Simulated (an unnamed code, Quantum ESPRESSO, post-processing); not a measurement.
# Charging Hf(0001), 4 layers, part 4 of 6

How does the Fermi level of Hf(0001), 4 layers move as charge is added against a counter-electrode?

Quantum ESPRESSO 7.5; plane-wave DFT, PBE, GBRV ultrasoft pseudopotentials; geometry by the unnamed code with PAW datasets.

So far. Step 5 (SCF with pw.x): The electrode's potential over the Fermi level goes from 3.699 to 4.402 eV, the far face's from 4.500 to 4.480 eV. Step 6 (Self-consistent run: charge 0.0133 e): The electrode's potential over the Fermi level goes from 4.402 to 5.132 eV, the far face's from 4.480 to 4.482 eV.

### 7. SCF with pw.x: charge 0.0266 e

Input file q4.in:

```
&control
  prefix = 'q4'
  outdir = './out'
  pseudo_dir = './pseudo'
  calculation = 'scf'
  tprnfor = .true.
/
&system
  ibrav = 0
  nat = 4
  ntyp = 1
  ecutwfc = 40
  ecutrho = 200
  occupations = 'smearing'
  smearing = 'mv'
  degauss = 0.02
  assume_isolated = 'esm'
  esm_bc = 'bc3'
  tot_charge = 0.0266
/
&electrons
  conv_thr = 1e-08
  mixing_beta = 0.4
  electron_maxstep = 120
  mixing_mode = 'local-TF'
  startingpot = 'file'
/
ATOMIC_SPECIES
  Hf  178.4900  hf_pbe_v1.uspp.F.UPF
CELL_PARAMETERS angstrom
  3.19999999999411 0.00000000000000 0.00000000000000
  1.59999999999705 2.77128129210510 0.00000000000000
  0.00000000000000 0.00000000000000 22.59360000000000
ATOMIC_POSITIONS crystal
  Hf  0.666666666667 0.666666666667 -0.056440059061
  Hf  0.000000000000 0.000000000000 0.055591666739
  Hf  0.666666666667 0.666666666667 0.172429116563
  Hf  -0.000000000000 -0.000000000000 0.277741666596
K_POINTS automatic
  12 12 1 0 0 0
```

Started as:

```bash
$ cp -r out/q3.save out/q4.save
$ OMP_NUM_THREADS=1 mpirun -n 4 pw.x -nk 4 -in q4.in > q4.out
```

Log:

```text
[banner, memory and clock lines left out]
Program PWSCF v.7.5 starts
[...]
Message from routine setup:
[...]
number of electrons       =        47.97
     number of Kohn-Sham states=           29
     kinetic-energy cutoff     =      40.0000  Ry
     charge density cutoff     =     200.0000  Ry
[...]
number of k points=    19  Marzari-Vanderbilt smearing, width (Ry)=  0.0200
[...]
Dense  grid:    64627 G-vectors     FFT dimensions: (  27,  27, 200)
[...]
The initial density is read from file :
[...]
negative rho (up, down):  4.436E-01 0.000E+00
     Starting wfcs are   52 randomized atomic wfcs
[...]
negative rho (up, down):  4.442E-01 0.000E+00
[...]
estimated scf accuracy    <       3.50763425 Ry
[...]
negative rho (up, down):  4.440E-01 0.000E+00
[...]
estimated scf accuracy    <       0.17384073 Ry
[...]
negative rho (up, down):  4.441E-01 0.000E+00
[...]
estimated scf accuracy    <       0.06677621 Ry
[...]
negative rho (up, down):  4.439E-01 0.000E+00
[...]
estimated scf accuracy    <       0.02429703 Ry
[...]
negative rho (up, down):  4.439E-01 0.000E+00
[...]
estimated scf accuracy    <       0.00667744 Ry
[...]
negative rho (up, down):  4.439E-01 0.000E+00
[...]
estimated scf accuracy    <       0.01387481 Ry
[...]
negative rho (up, down):  4.439E-01 0.000E+00
[...]
estimated scf accuracy    <       0.00585363 Ry
[...]
negative rho (up, down):  4.437E-01 0.000E+00
[...]
estimated scf accuracy    <       0.00444471 Ry
[...]
negative rho (up, down):  4.437E-01 0.000E+00
[...]
estimated scf accuracy    <       0.00538453 Ry
[...]
negative rho (up, down):  4.437E-01 0.000E+00
[...]
estimated scf accuracy    <       0.00052350 Ry
[...]
negative rho (up, down):  4.437E-01 0.000E+00
[...]
estimated scf accuracy    <       0.00024437 Ry
[...]
negative rho (up, down):  4.437E-01 0.000E+00
[...]
estimated scf accuracy    <       0.00024816 Ry
[...]
negative rho (up, down):  4.438E-01 0.000E+00
[...]
estimated scf accuracy    <       0.00062384 Ry
[...]
negative rho (up, down):  4.441E-01 0.000E+00
[...]
estimated scf accuracy    <       0.00052531 Ry
[...]
negative rho (up, down):  4.437E-01 0.000E+00
[...]
estimated scf accuracy    <       0.00138517 Ry
[...]
negative rho (up, down):  4.438E-01 0.000E+00
[...]
estimated scf accuracy    <       0.00004646 Ry
[...]
negative rho (up, down):  4.438E-01 0.000E+00
[...]
estimated scf accuracy    <       0.00009628 Ry
[...]
negative rho (up, down):  4.438E-01 0.000E+00
[...]
estimated scf accuracy    <       0.00009864 Ry
[...]
negative rho (up, down):  4.438E-01 0.000E+00
[...]
estimated scf accuracy    <       0.00007877 Ry
[...]
negative rho (up, down):  4.438E-01 0.000E+00
[...]
estimated scf accuracy    <       0.00001911 Ry
[...]
negative rho (up, down):  4.437E-01 0.000E+00
[...]
estimated scf accuracy    <       0.00000838 Ry
[...]
negative rho (up, down):  4.437E-01 0.000E+00
[...]
estimated scf accuracy    <       0.00000652 Ry
[...]
negative rho (up, down):  4.437E-01 0.000E+00
[...]
estimated scf accuracy    <       0.00000145 Ry
[...]
negative rho (up, down):  4.437E-01 0.000E+00
[...]
estimated scf accuracy    <       0.00000264 Ry
[...]
negative rho (up, down):  4.437E-01 0.000E+00
[...]
estimated scf accuracy    <       0.00000255 Ry
[...]
negative rho (up, down):  4.438E-01 0.000E+00
[...]
estimated scf accuracy    <       0.00000283 Ry
[...]
negative rho (up, down):  4.437E-01 0.000E+00
[...]
estimated scf accuracy    <       0.00000261 Ry
[...]
negative rho (up, down):  4.437E-01 0.000E+00
[...]
estimated scf accuracy    <       0.00000369 Ry
[...]
negative rho (up, down):  4.437E-01 0.000E+00
[...]
estimated scf accuracy    <       0.00000467 Ry
[...]
negative rho (up, down):  4.437E-01 0.000E+00
[...]
estimated scf accuracy    <       0.00000264 Ry
[...]
negative rho (up, down):  4.437E-01 0.000E+00
[...]
estimated scf accuracy    <       0.00000021 Ry
[...]
negative rho (up, down):  4.437E-01 0.000E+00
[...]
estimated scf accuracy    <       0.00000020 Ry
[...]
negative rho (up, down):  4.437E-01 0.000E+00
[...]
estimated scf accuracy    <       0.00000011 Ry
[...]
negative rho (up, down):  4.437E-01 0.000E+00
[...]
estimated scf accuracy    <       0.00000005 Ry
[...]
negative rho (up, down):  4.437E-01 0.000E+00
[...]
estimated scf accuracy    <       0.00000003 Ry
[...]
negative rho (up, down):  4.437E-01 0.000E+00
[...]
estimated scf accuracy    <       0.00000001 Ry
[...]
negative rho (up, down):  4.437E-01 0.000E+00
[...]
the Fermi energy is    -5.8817 ev
!    total energy              =    -635.70572089 Ry
     estimated scf accuracy    <          8.6E-09 Ry
     smearing contrib. (-TS)   =      -0.00266157 Ry
     internal energy E=F+TS    =    -635.70305933 Ry
[...]
one-electron contribution =  -24624.98124298 Ry
     hartree contribution      =   12293.13187127 Ry
     xc contribution           =    -302.64331712 Ry
     ewald contribution        =   11998.78962950 Ry
     convergence has been achieved in  37 iterations
     negative rho (up, down):  4.437E-01 0.000E+00
[...]
Total force =     0.037918     Total SCF correction =     0.000624
[...]
```

Numbers from this step:

| Property | Result |
| --- | --- |
| Fermi energy | -5.882 eV |
| vacuum line at the lower end of the cell, over the Fermi level | 4.473 eV |
| slope of the potential above | 0.5501 eV/Å |
| vacuum line at the upper end of the cell, over the Fermi level | 5.885 eV |

The electrode's potential over the Fermi level goes from 5.132 to 5.885 eV, the far face's from 4.482 to 4.473 eV.

### 8. SCF with pw.x: charge 0.0532 e

q5.in, as its differences from the input of step 7:

```diff
@@ -1,3 +1,3 @@
 &control
-  prefix = 'q4'
+  prefix = 'q5'
   outdir = './out'
@@ -18,3 +18,3 @@
   esm_bc = 'bc3'
-  tot_charge = 0.0266
+  tot_charge = 0.0532
 /
```

Started as:

```bash
$ cp -r out/q4.save out/q5.save
$ OMP_NUM_THREADS=1 mpirun -n 4 pw.x -nk 4 -in q5.in > q5.out
```

Log:

```text
[banner, memory and clock lines left out]
Program PWSCF v.7.5 starts
[...]
Message from routine setup:
[...]
number of electrons       =        47.95
     number of Kohn-Sham states=           29
     kinetic-energy cutoff     =      40.0000  Ry
     charge density cutoff     =     200.0000  Ry
[...]
number of k points=    19  Marzari-Vanderbilt smearing, width (Ry)=  0.0200
[...]
Dense  grid:    64627 G-vectors     FFT dimensions: (  27,  27, 200)
[...]
The initial density is read from file :
[...]
negative rho (up, down):  4.435E-01 0.000E+00
     Starting wfcs are   52 randomized atomic wfcs
[...]
negative rho (up, down):  4.447E-01 0.000E+00
[...]
estimated scf accuracy    <       9.46392324 Ry
[...]
negative rho (up, down):  4.445E-01 0.000E+00
[...]
estimated scf accuracy    <       0.55839163 Ry
[...]
negative rho (up, down):  4.443E-01 0.000E+00
[...]
estimated scf accuracy    <       0.23222295 Ry
[...]
negative rho (up, down):  4.444E-01 0.000E+00
[...]
estimated scf accuracy    <       0.04931111 Ry
[...]
negative rho (up, down):  4.443E-01 0.000E+00
[...]
estimated scf accuracy    <       0.37294649 Ry
[...]
negative rho (up, down):  4.441E-01 0.000E+00
[...]
estimated scf accuracy    <       0.04581580 Ry
[...]
negative rho (up, down):  4.438E-01 0.000E+00
[...]
estimated scf accuracy    <       0.00869079 Ry
[...]
negative rho (up, down):  4.439E-01 0.000E+00
[...]
estimated scf accuracy    <       0.02663207 Ry
[...]
negative rho (up, down):  4.437E-01 0.000E+00
[...]
estimated scf accuracy    <       0.01661033 Ry
[...]
negative rho (up, down):  4.435E-01 0.000E+00
[...]
estimated scf accuracy    <       0.00460284 Ry
[...]
negative rho (up, down):  4.436E-01 0.000E+00
[...]
estimated scf accuracy    <       0.00827476 Ry
[...]
negative rho (up, down):  4.436E-01 0.000E+00
[...]
estimated scf accuracy    <       0.00602287 Ry
[...]
negative rho (up, down):  4.437E-01 0.000E+00
[...]
estimated scf accuracy    <       0.00122485 Ry
[...]
negative rho (up, down):  4.437E-01 0.000E+00
[...]
estimated scf accuracy    <       0.00051951 Ry
[...]
negative rho (up, down):  4.437E-01 0.000E+00
[...]
estimated scf accuracy    <       0.00057222 Ry
[...]
negative rho (up, down):  4.437E-01 0.000E+00
[...]
estimated scf accuracy    <       0.00128654 Ry
[...]
negative rho (up, down):  4.436E-01 0.000E+00
[...]
estimated scf accuracy    <       0.00033510 Ry
[...]
negative rho (up, down):  4.437E-01 0.000E+00
[...]
estimated scf accuracy    <       0.00021893 Ry
[...]
negative rho (up, down):  4.437E-01 0.000E+00
[...]
estimated scf accuracy    <       0.00026057 Ry
[...]
negative rho (up, down):  4.437E-01 0.000E+00
[...]
estimated scf accuracy    <       0.00024381 Ry
[...]
negative rho (up, down):  4.437E-01 0.000E+00
[...]
estimated scf accuracy    <       0.00030945 Ry
[...]
negative rho (up, down):  4.437E-01 0.000E+00
[...]
estimated scf accuracy    <       0.00027135 Ry
[...]
negative rho (up, down):  4.437E-01 0.000E+00
[...]
estimated scf accuracy    <       0.00001129 Ry
[...]
negative rho (up, down):  4.437E-01 0.000E+00
[...]
estimated scf accuracy    <       0.00005782 Ry
[...]
negative rho (up, down):  4.437E-01 0.000E+00
[...]
estimated scf accuracy    <       0.00000967 Ry
[...]
negative rho (up, down):  4.437E-01 0.000E+00
[...]
estimated scf accuracy    <       0.00000158 Ry
[...]
negative rho (up, down):  4.437E-01 0.000E+00
[...]
estimated scf accuracy    <       0.00000087 Ry
[...]
negative rho (up, down):  4.437E-01 0.000E+00
[...]
estimated scf accuracy    <       0.00000072 Ry
[...]
negative rho (up, down):  4.437E-01 0.000E+00
[...]
estimated scf accuracy    <       0.00000017 Ry
[...]
negative rho (up, down):  4.437E-01 0.000E+00
[...]
estimated scf accuracy    <       0.00000011 Ry
[...]
negative rho (up, down):  4.437E-01 0.000E+00
[...]
estimated scf accuracy    <       0.00000005 Ry
[...]
negative rho (up, down):  4.437E-01 0.000E+00
[...]
estimated scf accuracy    <       0.00000006 Ry
[...]
negative rho (up, down):  4.437E-01 0.000E+00
[...]
estimated scf accuracy    <       0.00000002 Ry
[...]
negative rho (up, down):  4.437E-01 0.000E+00
[...]
estimated scf accuracy    <       0.00000002 Ry
[...]
negative rho (up, down):  4.437E-01 0.000E+00
[...]
the Fermi energy is    -7.4516 ev
!    total energy              =    -635.69145957 Ry
     estimated scf accuracy    <          6.5E-10 Ry
     smearing contrib. (-TS)   =      -0.00271906 Ry
     internal energy E=F+TS    =    -635.68874050 Ry
[...]
one-electron contribution =  -24619.41738256 Ry
     hartree contribution      =   12287.57392827 Ry
     xc contribution           =    -302.63491572 Ry
     ewald contribution        =   11998.78962950 Ry
     convergence has been achieved in  35 iterations
     negative rho (up, down):  4.437E-01 0.000E+00
[...]
Total force =     0.038008     Total SCF correction =     0.000107
[...]
```

Numbers from this step:

- Fermi energy: -7.452 eV
- vacuum line at the lower end of the cell, over the Fermi level: 4.460 eV
- slope of the potential above: 1.092 eV/Å
- vacuum line at the upper end of the cell, over the Fermi level: 7.455 eV

The electrode's potential over the Fermi level goes from 5.885 to 7.455 eV, the far face's from 4.473 to 4.460 eV.

Gauss's law asks for a slope of 180.95 q/A = 1.086 eV/Å in the gap; the run gives 1.092.

Each curve counts from the Fermi level of its own run.

The potential energy (potential at -0.0266 e) oscillates, so the rows of the table below give means over windows of 2.6 Å about each position, cut where the curve ends. Its maxima inside the range that stand out by 2 % of the span (Å: eV): 0.0: -0.436, 2.6: -0.0672, 5.1: -1.43, 9.0: 3.99. Its minima: -1.6: -7.85, 1.6: -7.49, 3.6: -7.43, 6.5: -7.78.

The runs together. Potential energy against z; means over each step:

```csv
z (Å),potential at -0.0266 e (eV),potential at -0.0133 e (eV),potential at 0 e (eV),potential at 0.0133 e (eV),potential at 0.0266 e (eV),potential at 0.0532 e (eV)
-10.00,4.51,4.50,4.48,4.48,4.47,4.46
-7.40,4.49,4.48,4.47,4.47,4.47,4.46
-4.80,4.37,4.37,4.36,4.37,4.36,4.35
-2.20,-2.51,-2.51,-2.52,-2.51,-2.51,-2.52
0.40,-4.82,-4.82,-4.83,-4.82,-4.82,-4.82
3.00,-4.52,-4.52,-4.52,-4.52,-4.52,-4.52
5.60,-5.42,-5.42,-5.43,-5.43,-5.43,-5.44
8.20,1.87,1.91,1.95,1.99,2.05,2.19
10.80,3.51,3.94,4.38,4.86,5.35,6.41
```

### 9. Potential against charge, and the capacitance

This step gave:

```
mean capacitance (straight-line fit) : 3.247 μF/cm²
effective gap ε₀/C                   : 2.727 Å
```

Table of electrode's potential less the Fermi level by charge of the slab:

```csv
charge of the slab (1e13 e/cm²),electrode's potential less the Fermi level (eV)
-3.00,3.02
-1.50,3.70
0.00,4.40
1.50,5.13
3.00,5.88
6.00,7.46
```

Table of differential capacitance by charge of the slab:

```csv
charge of the slab (1e13 e/cm²),differential capacitance (μF/cm²)
-2.25,3.55
-0.75,3.42
0.75,3.29
2.25,3.19
4.50,3.06
```

### 10. Self-consistent run: constant Fermi level -4.0 eV

GC-SCF turns the question round: the Fermi level is set (gcscf_mu, against the electrode) and the charge is found.

mu0.in, as its differences from the input of step 8:

```diff
@@ -1,3 +1,3 @@
 &control
-  prefix = 'q5'
+  prefix = 'mu0'
   outdir = './out'
@@ -18,10 +18,14 @@
   esm_bc = 'bc3'
-  tot_charge = 0.0532
+  lgcscf = .true.
+  gcscf_mu = -4.0
+  gcscf_conv_thr = 0.001
 /
 &electrons
-  conv_thr = 1e-08
-  mixing_beta = 0.4
-  electron_maxstep = 120
-  mixing_mode = 'local-TF'
-  startingpot = 'file'
+  conv_thr = 1e-09
+  mixing_beta = 0.2
+  electron_maxstep = 160
+  mixing_mode = 'TF'
+  diagonalization = 'rmm-davidson'
+  diago_rmm_conv = .false.
+  diago_full_acc = .true.
 /
```

Started as:

```bash
$ OMP_NUM_THREADS=1 mpirun -n 4 pw.x -nk 4 -in mu0.in > mu0.out
```

Log:

```text
[banner, memory and clock lines left out]
Program PWSCF v.7.5 starts

          URL

     Message from routine iosys:
     eigenvalues have to be converged: diago_rmm_conv=.TRUE.
     Message from routine setup:
     using ibrav=0 with symmetry is DISCOURAGED, use correct ibrav instead

     G-vector sticks info

     bravais-lattice index     =            0
     lattice parameter (alat)  =       6.0471  a.u.
     unit-cell volume          =    1352.1119 (a.u.)^3
     number of atoms/cell      =            4
     number of atomic types    =            1
     number of electrons       =        48.00
     number of Kohn-Sham states=           29
     kinetic-energy cutoff     =      40.0000  Ry
     charge density cutoff     =     200.0000  Ry
     scf convergence threshold =      1.0E-09
     mixing beta               =       0.2000
     number of iterations used =            8  TF        mixing
     Exchange-correlation= SLA  PW   PBE  PBE
                           (   1   4   3   4   0   0   0)

     Effective Screening Medium Method
     Boundary Conditions: Vacuum-Slab-Metal
     total charge in unit cell        =   0.0000
     grid points for fit at edges     =        4

     >>>>> Grand-Canonical SCF is activated <<<<<
     Initial Total Charge  =     0.000000 e
     Target Fermi Energy   =    -4.000000 eV
     Thr. of Fermi Energy  =     0.001000 eV
     Wave-shift of Kerker  =     0.400000 bohr^-1
     Wave-shift of Hartree =     1.500000 bohr^-1
     Mixing Rate of Fermi  =     0.050000

     celldm(1)=   6.047124  celldm(2)=   0.000000  celldm(3)=   0.000000
     celldm(4)=   0.000000  celldm(5)=   0.000000  celldm(6)=   0.000000

     crystal axes: (cart. coord. in units of alat)
               a(1) = (   1.000000   0.000000   0.000000 )
               a(2) = (   0.500000   0.866025   0.000000 )
               a(3) = (   0.000000   0.000000   7.060500 )

     reciprocal axes: (cart. coord. in units 2 pi/alat)
               b(1) = (  1.000000 -0.577350  0.000000 )
               b(2) = (  0.000000  1.154701  0.000000 )
               b(3) = (  0.000000  0.000000  0.141633 )

     PseudoPot. # 1 for Hf read from file:
     ./pseudo/hf_pbe_v1.uspp.F.UPF
     Pseudo is Ultrasoft + core correction, Zval = 12.0
     Generated by new atomic code, or converted to UPF format
     Using radial grid of  921 points,  8 beta functions with:
                l(1) =   0
                l(2) =   0
                l(3) =   0
                l(4) =   1
                l(5) =   1
                l(6) =   2
                l(7) =   2
                l(8) =   3
     Q(r) pseudized with  6 coefficients,  rinner =    1.200   1.200   1.200
                                                       1.200   1.200   1.200
                                                       1.200

[...]
k(    6) = (   0.0000000   0.4811252   0.0000000), wk =   0.0833333
        k(    7) = (   0.0000000  -0.5773503   0.0000000), wk =   0.0416667
        k(    8) = (   0.0833333   0.1443376   0.0000000), wk =   0.0833333
        k(    9) = (   0.0833333   0.2405626   0.0000000), wk =   0.1666667
        k(   10) = (   0.0833333   0.3367877   0.0000000), wk =   0.1666667
        k(   11) = (   0.0833333   0.4330127   0.0000000), wk =   0.1666667
        k(   12) = (   0.0833333  -0.6254628   0.0000000), wk =   0.1666667
        k(   13) = (   0.1666667   0.2886751   0.0000000), wk =   0.0833333
        k(   14) = (   0.1666667   0.3849002   0.0000000), wk =   0.1666667
        k(   15) = (   0.1666667  -0.6735753   0.0000000), wk =   0.1666667
        k(   16) = (   0.1666667  -0.5773503   0.0000000), wk =   0.0833333
        k(   17) = (   0.2500000  -0.7216878   0.0000000), wk =   0.0833333
        k(   18) = (   0.2500000  -0.6254628   0.0000000), wk =   0.1666667
        k(   19) = (   0.3333333  -0.5773503   0.0000000), wk =   0.0277778

     Dense  grid:    64627 G-vectors     FFT dimensions: (  27,  27, 200)

     Smooth grid:    46095 G-vectors     FFT dimensions: (  25,  25, 180)

     Check: negative core charge=   -0.000019

     Initial potential from superposition of free atoms

     starting charge      40.0000, renormalised to      48.0000

     negative rho (up, down):  5.124E-01 0.000E+00
     Starting wfcs are   52 randomized atomic wfcs

     Self-consistent Calculation

     iteration #  1     ecut=    40.00 Ry     beta= 0.20
     Davidson diagonalization with overlap
     ethr =  1.00E-05,  avg # of iterations = 81.1

     negative rho (up, down):  4.646E-01 0.000E+00

     total energy              =    -636.81743649 Ry
     estimated scf accuracy    <       5.34414653 Ry

     total charge of GC-SCF    =       0.03542867 e
     the Fermi energy          =       3.36889306 eV
                        (error :       7.36889306 eV)

     iteration #  2     ecut=    40.00 Ry     beta= 0.20
     Davidson diagonalization with overlap
     ethr =  1.00E-05,  avg # of iterations = 82.8

     negative rho (up, down):  4.216E-01 0.000E+00

     total energy              =    -636.94544064 Ry
     estimated scf accuracy    <       3.09258728 Ry

     total charge of GC-SCF    =       0.04488440 e
     the Fermi energy          =      -2.42499834 eV
                        (error :       1.57500166 eV)

     iteration #  3     ecut=    40.00 Ry     beta= 0.20
     RMM-DIIS diagonalization
     c_bands:  5 eigenvalues not converged
     c_bands:  6 eigenvalues not converged
     c_bands:  4 eigenvalues not converged
     c_bands:  3 eigenvalues not converged
     c_bands:  1 eigenvalues not converged
     ethr =  1.00E-05,  avg # of iterations = 27.2

     negative rho (up, down):  3.864E-01 0.000E+00

     total energy              =    -634.67787807 Ry
     estimated scf accuracy    <       1.75402955 Ry

     total charge of GC-SCF    =       0.03788869 e
     the Fermi energy          =      -6.13393224 eV
                        (error :       2.13393224 eV)

     iteration #  4     ecut=    40.00 Ry     beta= 0.20
     RMM-DIIS diagonalization
     c_bands:  5 eigenvalues not converged
[MPI's abort notice left out]

"abort". This may have caused other processes in the application to be
terminated by signals sent by prterun (as reported here).
```

The run ended with an error.

(Continued in part 5 of 6.)

[Logs are printed without paths, hosts, clocks, repeated set-up lines and the standing remarks that a program may print on its own settings, such as how far it seeks lower states.]

[Hosts, paths, dates, database ids (printed as entryN), source tags and the programs' standing remarks are cut or masked in the printed files.]

[Maps of the electrostatic potential energy from the unnamed code leave out the sawtooth potential of an applied field or a dipole correction, so their vacuum need not be flat; planar profiles and work functions include it.]
